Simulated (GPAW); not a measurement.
# Conductance along a series: biphenyl-4,4'-dithiol between two Pt chains, part 2 of 4

Wanted: the trend of the zero-bias conductance over a family of junctions, biphenyl-4,4'-dithiol between two Pt chains.

GPAW 26.7.0; GPAW LCAO, PAW setups; Landauer transmission from Green's functions with principal layers (ASE), zero bias.

So far, conductance (G₀): step 2 (member of the series, box 13.3 × 9 Å, twist 0 degrees) 0.869; step 3 (another cell, twist 15 degrees) 0.847.

## 4. Member of the series, box 13.3 × 9.7 Å: twist = 30

The cell differs from the one that the last finished run ended in (a 13.344 → 13.280 Å, b 9.038 → 9.721 Å; other edges change by under 0.2 %).

File run.py:

```python
import json
import numpy as np
from ase import Atoms
from ase.transport.calculators import TransportCalculator
from gpaw import GPAW, FermiDirac
from gpaw.lcao.tools import get_lcao_hamiltonian
from scipy.linalg import eigh

# The junction with lead layers at both ends, along the third cell vector
device = Atoms(
    ['Pt', 'Pt', 'Pt', 'Pt', 'Pt', 'Pt', 'Pt', 'S', 'C', 'H', 'H', 'C', 'C', 'C', 'C', 'H', 'H', 'C', 'C', 'H', 'H', 'C', 'C', 'C', 'C', 'H', 'H', 'C', 'S', 'Pt', 'Pt', 'Pt', 'Pt', 'Pt', 'Pt', 'Pt'],
    positions=[
        [6.64015, 4.86045, 1.20000],
        [6.64015, 4.86045, 3.60000],
        [6.64015, 4.86045, 6.00000],
        [6.64015, 4.86045, 8.40000],
        [6.64015, 4.86045, 10.80000],
        [6.64015, 4.86045, 13.20000],
        [6.64015, 4.86045, 15.60000],
        [7.66112, 3.72213, 17.38447],
        [7.71018, 3.81759, 19.15951],
        [9.79116, 3.25000, 19.28970],
        [5.63298, 4.37925, 19.38425],
        [8.89369, 3.52631, 19.83837],
        [6.57167, 4.16376, 19.88832],
        [8.94080, 3.59072, 21.23550],
        [6.62148, 4.22842, 21.28562],
        [9.88115, 3.37172, 21.73803],
        [5.71639, 4.49018, 21.83077],
        [7.80634, 3.94387, 21.98356],
        [7.85612, 4.01048, 23.45308],
        [9.95215, 4.54689, 23.55835],
        [5.77629, 3.48321, 23.74692],
        [9.04386, 4.34483, 24.12299],
        [6.71784, 3.73931, 24.22946],
        [9.09214, 4.40780, 25.52016],
        [6.76331, 3.80313, 25.62695],
        [10.03029, 4.66332, 26.00741],
        [5.86249, 3.58174, 26.19366],
        [7.95039, 4.14300, 26.27697],
        [8.02772, 4.21880, 28.05198],
        [6.64015, 4.86045, 29.83675],
        [6.64015, 4.86045, 32.23675],
        [6.64015, 4.86045, 34.63675],
        [6.64015, 4.86045, 37.03675],
        [6.64015, 4.86045, 39.43675],
        [6.64015, 4.86045, 41.83675],
        [6.64015, 4.86045, 44.23675]],
    cell=[[13.28029, 0.0, 0.0], [0.0, 9.72091, 0.0], [0.0, 0.0, 45.43675]],
    pbc=True)

# One principal layer of the lead: the first 5 atoms of the device
lead = Atoms(
    ['Pt', 'Pt', 'Pt', 'Pt', 'Pt'],
    positions=[
        [6.64015, 4.86045, 1.20000],
        [6.64015, 4.86045, 3.60000],
        [6.64015, 4.86045, 6.00000],
        [6.64015, 4.86045, 8.40000],
        [6.64015, 4.86045, 10.80000]],
    cell=[[13.28029, 0.0, 0.0], [0.0, 9.72091, 0.0], [0.0, 0.0, 12.0]],
    pbc=True)

settings = dict(mode='lcao', basis='dzp', xc='PBE', h=0.2,
                occupations=FermiDirac(0.1), maxiter=250,
                mixer=dict(beta=0.1, nmaxold=8, weight=100.0),
                convergence=dict(density=0.0001))
energies = np.arange(-3, 3 + 1e-9, 0.075)
eta = 0.0001
n1, n2 = 1, 1
# k and -k transmit alike, so half of the mesh across the current serves
mesh = [(i, j) for i in range(n1) for j in range(n2) if (i, j) <= (-i % n1, -j % n2)]
weights = np.array([1 if (i, j) == (-i % n1, -j % n2) else 2 for i, j in mesh]) / (n1 * n2)


def ground_state(atoms, size, txt):
    atoms.calc = GPAW(kpts={'size': size, 'gamma': True}, symmetry={'tolerance': 1e-3}, txt=txt, **settings)
    atoms.get_potential_energy()
    return atoms.calc.get_fermi_level()


def blocks(atoms, fermi, points, nz, cells):
    """H - E_F S and S between cell 0 and the cells above it, at each point across the current."""
    kz = np.arange(nz) / nz
    calc = atoms.calc.fixed_density(kpts=[(*k, z) for k in points for z in kz], symmetry='off', txt=None)
    H, S = get_lcao_hamiltonian(calc)
    H = (H - fermi * S).reshape(len(H), len(points), nz, *S.shape[1:])
    S = S.reshape(H.shape[1:])
    phases = [np.exp(-2j * np.pi * kz * R) / nz for R in cells]
    return [(np.einsum('skzij,z->ksij', H, p), np.einsum('kzij,z->kij', S, p)) for p in phases]


def pair(a, b):
    return np.block([[a, b], [b.T.conj(), a]])


def count_channels(h, s, cells, nk=240):
    """Half the number of times that the lead's bands cross each energy, unfolded to its shortest repeat."""
    b = len(h) // cells
    bands = []
    for k in (np.arange(nk + 1) + 0.5) / nk:
        hk, sk = h[:b, :b].copy(), s[:b, :b].copy()
        for R in range(1, cells):
            phase, block = np.exp(2j * np.pi * k * R), slice(R * b, (R + 1) * b)
            hk += h[:b, block] * phase + (h[:b, block] * phase).T.conj()
            sk += s[:b, block] * phase + (s[:b, block] * phase).T.conj()
        w, u = eigh(sk)
        x = u[:, w > 1e-5] / w[w > 1e-5]**0.5  # drop near-dependent combinations
        bands.append(np.r_[eigh(x.T.conj() @ hk @ x, eigvals_only=True), [1e9] * (w <= 1e-5).sum()])
    below = np.array(bands)[:, :, None] < energies
    return (below[1:] != below[:-1]).sum((0, 1)) / 2


fermi_lead = ground_state(lead, (1, 1, 10), 'lead.txt')
fermi_device = ground_state(device, (1, 1, 2), 'device.txt')
T, channels, eigen, tail, misfit, shifts = [], [], [], 0.0, 0.0, []
for first in range(0, len(mesh), 85):
    points = [(i / n1, j / n2) for i, j in mesh[first:first + 85]]
    (H0k, S0k), (H1k, S1k), (H2k, _) = blocks(lead, fermi_lead, points, 5, range(3))
    [(Hk, Sk)] = blocks(device, fermi_device, points, 2, [0])
    tail = max(tail, abs(H2k).max())
    for H0, S0, H1, S1, H, S in zip(H0k, S0k, H1k, S1k, Hk, Sk):
        n = len(S0)
        # Shift the lead onto the potential of the device's first layer
        shift = ((H[:, 0, 0] - H0[:, 0, 0]) / S0[0, 0]).real.mean()
        shifts.append(shift)
        misfit = max(misfit, abs(H[:, :n, :n] - H0 - shift * S0).max())
        Tk, Ck, Ek = [], [], []
        for s in range(len(H)):
            t = s % len(H0)  # a lead without moments serves both spins
            h1, s1 = pair(H0[t] + shift * S0, H1[t] + shift * S1), pair(S0, S1)
            leads = dict(h1=h1, s1=s1, energies=energies, eta=eta, eta1=eta, eta2=eta)
            calc = TransportCalculator(h=H[s], s=S, eigenchannels=3, **leads)
            Tk.append(calc.get_transmission())
            Ek.append(np.sort(calc.eigenchannels_ne, axis=0)[::-1])
            Ck.append(count_channels(h1, s1, 10))
        T.append(Tk)
        channels.append(Ck)
        eigen.append(Ek)
T, channels = np.array(T), np.array(channels)
mean, open_channels = np.einsum('kse,k->se', T, weights), np.einsum('kse,k->se', channels, weights)

print(f'basis functions: device {len(S)}, principal layer {n}')
print(f'Fermi level: lead {fermi_lead:.4f} eV, device {fermi_device:.4f} eV; lead shifted by {np.mean(shifts):.4f} eV')
print(f'largest coupling past the next layer {tail:.2e} eV, largest misfit of the first layer {misfit:.3f} eV')
print('  E-E_F (eV)   ' + 'T (one spin)  channels')
for e, t, c in zip(energies, mean.T, open_channels.T):
    print(f'{e:10.3f}  ', *[f'{x:11.4e}' for x in t], *[f'{x:9.4f}' for x in c])

kT = 8.617333e-5 * 77
fine = np.linspace(energies[0], energies[-1], 4001)
both = np.exp(np.interp(fine, energies, np.log(np.maximum(mean.sum(0) * 2 / len(mean), 1e-30))))
fermi = lambda mu: 1 / (1 + np.exp(np.clip((fine - mu) / kT, -200, 200)))
slope = fermi(0) * (1 - fermi(0)) / kT
G = np.trapezoid(both * slope, fine) / 2
seebeck = -np.trapezoid(both * slope * fine, fine) / (2 * G * 77) * 1e6
print(f'conductance at 77 K: {G:.5g} G0 a cell; thermopower {seebeck:.4g} uV/K')
bias = [0.1, 0.2, 0.5, 1.0, 1.5, 2.0]
current = [38.74 * np.trapezoid(both * (fermi(V / 2) - fermi(-V / 2)), fine) for V in bias]
for V, I in zip(bias, current):
    print(f'current from the zero-bias T(E) at {V} V: {I:.5g} uA')
zero = abs(energies).argmin()
json.dump(dict(energies=energies.tolist(), T=mean.tolist(), channels=open_channels.tolist(), G=G, seebeck=seebeck,
               bias=bias, current=current, tail=tail, misfit=misfit, shift=np.mean(shifts), n_device=len(S), n_lead=n,
               fermi=[fermi_lead, fermi_device], energy=device.get_potential_energy(),
               moments=device.get_magnetic_moments().tolist(), mesh=mesh, weights=weights.tolist(),
               T_k=T[:, :, zero].tolist(), eigen=np.array(eigen[0]).tolist()), open('result.json', 'w'))
```

The run is started by

```console
OMP_NUM_THREADS=1 OPENBLAS_NUM_THREADS=1 python run.py
```

Output:

```text
basis functions: device 600, principal layer 135
Fermi level: lead -5.0380 eV, device -4.6728 eV; lead shifted by 0.0018 eV
largest coupling past the next layer 8.09e-06 eV, largest misfit of the first layer 0.213 eV
  E-E_F (eV)   T (one spin)  [channel counts left out]
    -3.000    2.2075e-01
    -2.925    2.5005e-01
    -2.850    3.1130e-01
[...]
2.925    8.3734e-02
     3.000    3.8470e-02
conductance at 77 K: 0.76741 G0 a cell; thermopower 5.311 uV/K
current from the zero-bias T(E) at 0.1 V: 5.9044 uA
current from the zero-bias T(E) at 0.2 V: 11.704 uA
current from the zero-bias T(E) at 0.5 V: 27.231 uA
current from the zero-bias T(E) at 1.0 V: 36.684 uA
current from the zero-bias T(E) at 1.5 V: 44.097 uA
current from the zero-bias T(E) at 2.0 V: 51.711 uA
```

Wall time 6.1 min (1 thread of Arm Neoverse V1, shared host); peak memory 2.3 GiB.

The conductance, 0.767 G₀, lies 9.4 % below that of the member before.

## 5. Member of the series, box 13.1 × 10.4 Å: twist = 45

The cell differs from the one that the last finished run ended in (a 13.280 → 13.106 Å, b 9.721 → 10.374 Å; other edges change by under 0.2 %).

Edit run.py of step 4 so:

```diff
@@ -12,39 +12,39 @@
     positions=[
-        [6.64015, 4.86045, 1.20000],
-        [6.64015, 4.86045, 3.60000],
-        [6.64015, 4.86045, 6.00000],
-        [6.64015, 4.86045, 8.40000],
-        [6.64015, 4.86045, 10.80000],
-        [6.64015, 4.86045, 13.20000],
-        [6.64015, 4.86045, 15.60000],
-        [7.66112, 3.72213, 17.38447],
-        [7.71018, 3.81759, 19.15951],
-        [9.79116, 3.25000, 19.28970],
-        [5.63298, 4.37925, 19.38425],
-        [8.89369, 3.52631, 19.83837],
-        [6.57167, 4.16376, 19.88832],
-        [8.94080, 3.59072, 21.23550],
-        [6.62148, 4.22842, 21.28562],
-        [9.88115, 3.37172, 21.73803],
-        [5.71639, 4.49018, 21.83077],
-        [7.80634, 3.94387, 21.98356],
-        [7.85612, 4.01048, 23.45308],
-        [9.95215, 4.54689, 23.55835],
-        [5.77629, 3.48321, 23.74692],
-        [9.04386, 4.34483, 24.12299],
-        [6.71784, 3.73931, 24.22946],
-        [9.09214, 4.40780, 25.52016],
-        [6.76331, 3.80313, 25.62695],
-        [10.03029, 4.66332, 26.00741],
-        [5.86249, 3.58174, 26.19366],
-        [7.95039, 4.14300, 26.27697],
-        [8.02772, 4.21880, 28.05198],
-        [6.64015, 4.86045, 29.83675],
-        [6.64015, 4.86045, 32.23675],
-        [6.64015, 4.86045, 34.63675],
-        [6.64015, 4.86045, 37.03675],
-        [6.64015, 4.86045, 39.43675],
-        [6.64015, 4.86045, 41.83675],
-        [6.64015, 4.86045, 44.23675]],
-    cell=[[13.28029, 0.0, 0.0], [0.0, 9.72091, 0.0], [0.0, 0.0, 45.43675]],
+        [6.55293, 5.18693, 1.20000],
+        [6.55293, 5.18693, 3.60000],
+        [6.55293, 5.18693, 6.00000],
+        [6.55293, 5.18693, 8.40000],
+        [6.55293, 5.18693, 10.80000],
+        [6.55293, 5.18693, 13.20000],
+        [6.55293, 5.18693, 15.60000],
+        [7.42428, 3.96466, 17.40813],
+        [7.50468, 4.09851, 19.17954],
+        [9.48768, 3.25000, 19.31117],
+        [5.52830, 4.94987, 19.40285],
+        [8.64316, 3.66289, 19.85812],
+        [6.43308, 4.61884, 19.90628],
+        [8.71336, 3.75643, 21.25263],
+        [6.50598, 4.71226, 21.30094],
+        [9.61927, 3.42166, 21.75461],
+        [5.65186, 5.11172, 21.84482],
+        [7.64694, 4.28361, 21.99840],
+        [7.72085, 4.38085, 23.46520],
+        [9.73814, 5.16853, 23.51230],
+        [5.72737, 3.61102, 23.81652],
+        [8.87381, 4.86778, 24.10147],
+        [6.64136, 3.98731, 24.27255],
+        [8.94507, 4.95999, 25.49604],
+        [6.70972, 4.08004, 25.66748],
+        [9.85587, 5.33537, 25.95685],
+        [5.85520, 3.76104, 26.25882],
+        [7.86093, 4.57203, 26.28381],
+        [7.96783, 4.68693, 28.05518],
+        [6.55293, 5.18693, 29.86365],
+        [6.55293, 5.18693, 32.26365],
+        [6.55293, 5.18693, 34.66365],
+        [6.55293, 5.18693, 37.06365],
+        [6.55293, 5.18693, 39.46365],
+        [6.55293, 5.18693, 41.86365],
+        [6.55293, 5.18693, 44.26365]],
+    cell=[[13.10587, 0.0, 0.0], [0.0, 10.37385, 0.0], [0.0, 0.0, 45.46365]],
     pbc=True)
@@ -55,8 +55,8 @@
     positions=[
-        [6.64015, 4.86045, 1.20000],
-        [6.64015, 4.86045, 3.60000],
-        [6.64015, 4.86045, 6.00000],
-        [6.64015, 4.86045, 8.40000],
-        [6.64015, 4.86045, 10.80000]],
-    cell=[[13.28029, 0.0, 0.0], [0.0, 9.72091, 0.0], [0.0, 0.0, 12.0]],
+        [6.55293, 5.18693, 1.20000],
+        [6.55293, 5.18693, 3.60000],
+        [6.55293, 5.18693, 6.00000],
+        [6.55293, 5.18693, 8.40000],
+        [6.55293, 5.18693, 10.80000]],
+    cell=[[13.10587, 0.0, 0.0], [0.0, 10.37385, 0.0], [0.0, 0.0, 12.0]],
     pbc=True)
```

Output:

```text
basis functions: device 600, principal layer 135
Fermi level: lead -5.0804 eV, device -4.7294 eV; lead shifted by 0.0022 eV
largest coupling past the next layer 8.09e-06 eV, largest misfit of the first layer 0.209 eV
  E-E_F (eV)   T (one spin)  [channel counts left out]
    -3.000    5.6267e-01
    -2.925    4.7030e-01
    -2.850    4.8226e-01
[...]
2.925    8.0196e-01
     3.000    3.0658e-01
conductance at 77 K: 0.61813 G0 a cell; thermopower 6.595 uV/K
current from the zero-bias T(E) at 0.1 V: 4.7714 uA
current from the zero-bias T(E) at 0.2 V: 9.5298 uA
current from the zero-bias T(E) at 0.5 V: 22.664 uA
current from the zero-bias T(E) at 1.0 V: 29.522 uA
current from the zero-bias T(E) at 1.5 V: 34.969 uA
current from the zero-bias T(E) at 2.0 V: 40.622 uA
```

Elapsed: 5.9 min, on 1 thread; peak memory 2.4 GiB.

One spin. The transmission, zone mean by energy, zero at the Fermi level:

| energy (eV) | transmission, zone mean |
| --- | --- |
| -3.0000 | 0.563 |
| -2.7750 | 0.564 |
| -2.5500 | 0.988 |
| -2.4750 | 0.973 |
| -2.2500 | 0.648 |
| -2.0250 | 0.509 |
| -1.7250 | 0.613 |
| -1.5000 | 0.816 |
| -1.3500 | 0.863 |
| -1.2750 | 0.791 |
| -0.9750 | 0.333 |
| -0.7500 | 0.254 |
| -0.5250 | 0.252 |
| -0.2250 | 0.880 |
| -0.1500 | 0.887 |
| 0.0000 | 0.620 |
| 0.2250 | 0.214 |
| 0.5250 | 0.0421 |
| 0.7500 | 0.00273 |
| 0.9750 | 0.00134 |
| 1.2750 | 9.7e-4 |
| 1.5000 | 9.2e-4 |
| 1.7250 | 0.00101 |
| 2.0250 | 0.00144 |
| 2.2500 | 0.00233 |
| 2.4750 | 0.00501 |
| 2.7750 | 0.0417 |
| 2.9250 | 0.802 |
| 3.0000 | 0.307 |

The conductance, 0.618 G₀, lies 19 % below that of the member before.

## 6. Junction, box 12.8 × 11 Å: twist = 60

System of this step: biphenyl-4,4'-dithiol between two Pt chains, rings twisted by 60 degrees. The cell holds 36 atoms: 14 Pt, 2 S, 12 C and 8 H. Cell: a = 12.840 Å, b = 11.011 Å, c = 45.498 Å, α = 90.0°, β = 90.0°, γ = 90.0°. Regions: left lead, 7 atoms (7 Pt); channel, 22 atoms (2 S, 12 C and 8 H); right lead, 7 atoms (7 Pt). Vacuum lies along a and b. The structure is stacked along c, and the current runs across the ab planes.

Edit run.py of step 5 so:

```diff
@@ -10,41 +10,41 @@
 device = Atoms(
-    ['Pt', 'Pt', 'Pt', 'Pt', 'Pt', 'Pt', 'Pt', 'S', 'C', 'H', 'H', 'C', 'C', 'C', 'C', 'H', 'H', 'C', 'C', 'H', 'H', 'C', 'C', 'C', 'C', 'H', 'H', 'C', 'S', 'Pt', 'Pt', 'Pt', 'Pt', 'Pt', 'Pt', 'Pt'],
+    ['Pt', 'Pt', 'Pt', 'Pt', 'Pt', 'Pt', 'Pt', 'S', 'C', 'H', 'H', 'C', 'C', 'C', 'C', 'H', 'H', 'C', 'H', 'C', 'H', 'C', 'C', 'C', 'C', 'H', 'C', 'H', 'S', 'Pt', 'Pt', 'Pt', 'Pt', 'Pt', 'Pt', 'Pt'],
     positions=[
-        [6.55293, 5.18693, 1.20000],
-        [6.55293, 5.18693, 3.60000],
-        [6.55293, 5.18693, 6.00000],
-        [6.55293, 5.18693, 8.40000],
-        [6.55293, 5.18693, 10.80000],
-        [6.55293, 5.18693, 13.20000],
-        [6.55293, 5.18693, 15.60000],
-        [7.42428, 3.96466, 17.40813],
-        [7.50468, 4.09851, 19.17954],
-        [9.48768, 3.25000, 19.31117],
-        [5.52830, 4.94987, 19.40285],
-        [8.64316, 3.66289, 19.85812],
-        [6.43308, 4.61884, 19.90628],
-        [8.71336, 3.75643, 21.25263],
-        [6.50598, 4.71226, 21.30094],
-        [9.61927, 3.42166, 21.75461],
-        [5.65186, 5.11172, 21.84482],
-        [7.64694, 4.28361, 21.99840],
-        [7.72085, 4.38085, 23.46520],
-        [9.73814, 5.16853, 23.51230],
-        [5.72737, 3.61102, 23.81652],
-        [8.87381, 4.86778, 24.10147],
-        [6.64136, 3.98731, 24.27255],
-        [8.94507, 4.95999, 25.49604],
-        [6.70972, 4.08004, 25.66748],
-        [9.85587, 5.33537, 25.95685],
-        [5.85520, 3.76104, 26.25882],
-        [7.86093, 4.57203, 26.28381],
-        [7.96783, 4.68693, 28.05518],
-        [6.55293, 5.18693, 29.86365],
-        [6.55293, 5.18693, 32.26365],
-        [6.55293, 5.18693, 34.66365],
-        [6.55293, 5.18693, 37.06365],
-        [6.55293, 5.18693, 39.46365],
-        [6.55293, 5.18693, 41.86365],
-        [6.55293, 5.18693, 44.26365]],
-    cell=[[13.10587, 0.0, 0.0], [0.0, 10.37385, 0.0], [0.0, 0.0, 45.46365]],
+        [6.42002, 5.50553, 1.20000],
+        [6.42002, 5.50553, 3.60000],
+        [6.42002, 5.50553, 6.00000],
+        [6.42002, 5.50553, 8.40000],
+        [6.42002, 5.50553, 10.80000],
+        [6.42002, 5.50553, 13.20000],
+        [6.42002, 5.50553, 15.60000],
+        [7.11120, 4.21557, 17.43869],
+        [7.22402, 4.38345, 19.20543],
+        [9.05782, 3.25000, 19.35396],
+        [5.39984, 5.52828, 19.41160],
+        [8.28909, 3.79987, 19.89205],
+        [6.24830, 5.07851, 19.92101],
+        [8.38296, 3.91930, 21.28319],
+        [6.34482, 5.19742, 21.31229],
+        [9.23196, 3.46564, 21.79125],
+        [5.56455, 5.73538, 21.84772],
+        [7.41352, 4.62087, 22.01758],
+        [9.43161, 5.74915, 23.46754],
+        [7.51215, 4.74534, 23.48086],
+        [5.62413, 3.76723, 23.89164],
+        [8.62006, 5.36379, 24.08198],
+        [6.50230, 4.24719, 24.31992],
+        [8.71484, 5.48200, 25.47317],
+        [6.59415, 4.36560, 25.71155],
+        [9.59004, 5.96077, 25.90633],
+        [7.69927, 4.98861, 26.29272],
+        [5.79440, 3.96319, 26.32809],
+        [7.83619, 5.13835, 28.05942],
+        [6.42002, 5.50553, 29.89848],
+        [6.42002, 5.50553, 32.29848],
+        [6.42002, 5.50553, 34.69848],
+        [6.42002, 5.50553, 37.09848],
+        [6.42002, 5.50553, 39.49848],
+        [6.42002, 5.50553, 41.89848],
+        [6.42002, 5.50553, 44.29848]],
+    cell=[[12.84004, 0.0, 0.0], [0.0, 11.01106, 0.0], [0.0, 0.0, 45.49848]],
     pbc=True)
@@ -55,8 +55,8 @@
     positions=[
-        [6.55293, 5.18693, 1.20000],
-        [6.55293, 5.18693, 3.60000],
-        [6.55293, 5.18693, 6.00000],
-        [6.55293, 5.18693, 8.40000],
-        [6.55293, 5.18693, 10.80000]],
-    cell=[[13.10587, 0.0, 0.0], [0.0, 10.37385, 0.0], [0.0, 0.0, 12.0]],
+        [6.42002, 5.50553, 1.20000],
+        [6.42002, 5.50553, 3.60000],
+        [6.42002, 5.50553, 6.00000],
+        [6.42002, 5.50553, 8.40000],
+        [6.42002, 5.50553, 10.80000]],
+    cell=[[12.84004, 0.0, 0.0], [0.0, 11.01106, 0.0], [0.0, 0.0, 12.0]],
     pbc=True)
```

Output:

```text
basis functions: device 600, principal layer 135
Fermi level: lead -5.1112 eV, device -4.7740 eV; lead shifted by 0.0026 eV
largest coupling past the next layer 8.09e-06 eV, largest misfit of the first layer 0.203 eV
  E-E_F (eV)   T (one spin)  [channel counts left out]
    -3.000    4.1839e-01
    -2.925    9.3462e-01
    -2.850    9.4588e-01
[...]
2.925    2.3664e-02
     3.000    6.7114e-02
conductance at 77 K: 0.38513 G0 a cell; thermopower 8.15 uV/K
current from the zero-bias T(E) at 0.1 V: 2.9866 uA
current from the zero-bias T(E) at 0.2 V: 6.0284 uA
current from the zero-bias T(E) at 0.5 V: 14.684 uA
current from the zero-bias T(E) at 1.0 V: 18.526 uA
current from the zero-bias T(E) at 1.5 V: 21.678 uA
current from the zero-bias T(E) at 2.0 V: 24.967 uA
```

Wall time 6.2 min (1 thread); peak memory 2.5 GiB.

One spin. Transmission, zone mean against energy, zero at the Fermi level:

energy (eV), transmission, zone mean and a bar:
```
  -3.0000      0.418 #############
  -2.7750      0.891 ###########################
  -2.6250      0.991 ##############################
  -2.4750      0.828 #########################
  -2.2500      0.434 #############
  -2.0250      0.310 #########
  -1.7250      0.344 ##########
  -1.5000      0.526 ################
  -1.3500      0.609 ##################
  -1.2750      0.554 #################
  -0.9750      0.194 ######
  -0.7500      0.149 #####
  -0.5250      0.144 ####
  -0.2250      0.599 ##################
  -0.1500      0.633 ###################
   0.0000      0.386 ############
   0.2250      0.119 ####
   0.5250      0.023 #
   0.7500      0.001 
   0.9750      0.001 
   1.2750      0.000 
   1.5000      0.000 
   1.7250      0.000 
   2.0250      0.001 
   2.2500      0.001 
   2.4750      0.002 
   2.7750      0.007 
   3.0000      0.067 ##
```

The conductance, 0.385 G₀, lies 38 % below that of the member before.

(Continued in part 3 of 4.)

[Logs are printed without paths, hosts, clocks, repeated set-up lines and the standing remarks that a program may print on its own settings, such as how far it seeks lower states.]

[Hosts, paths, dates, database ids (printed as entryN), source tags and the programs' standing remarks are cut or masked in the printed files.]
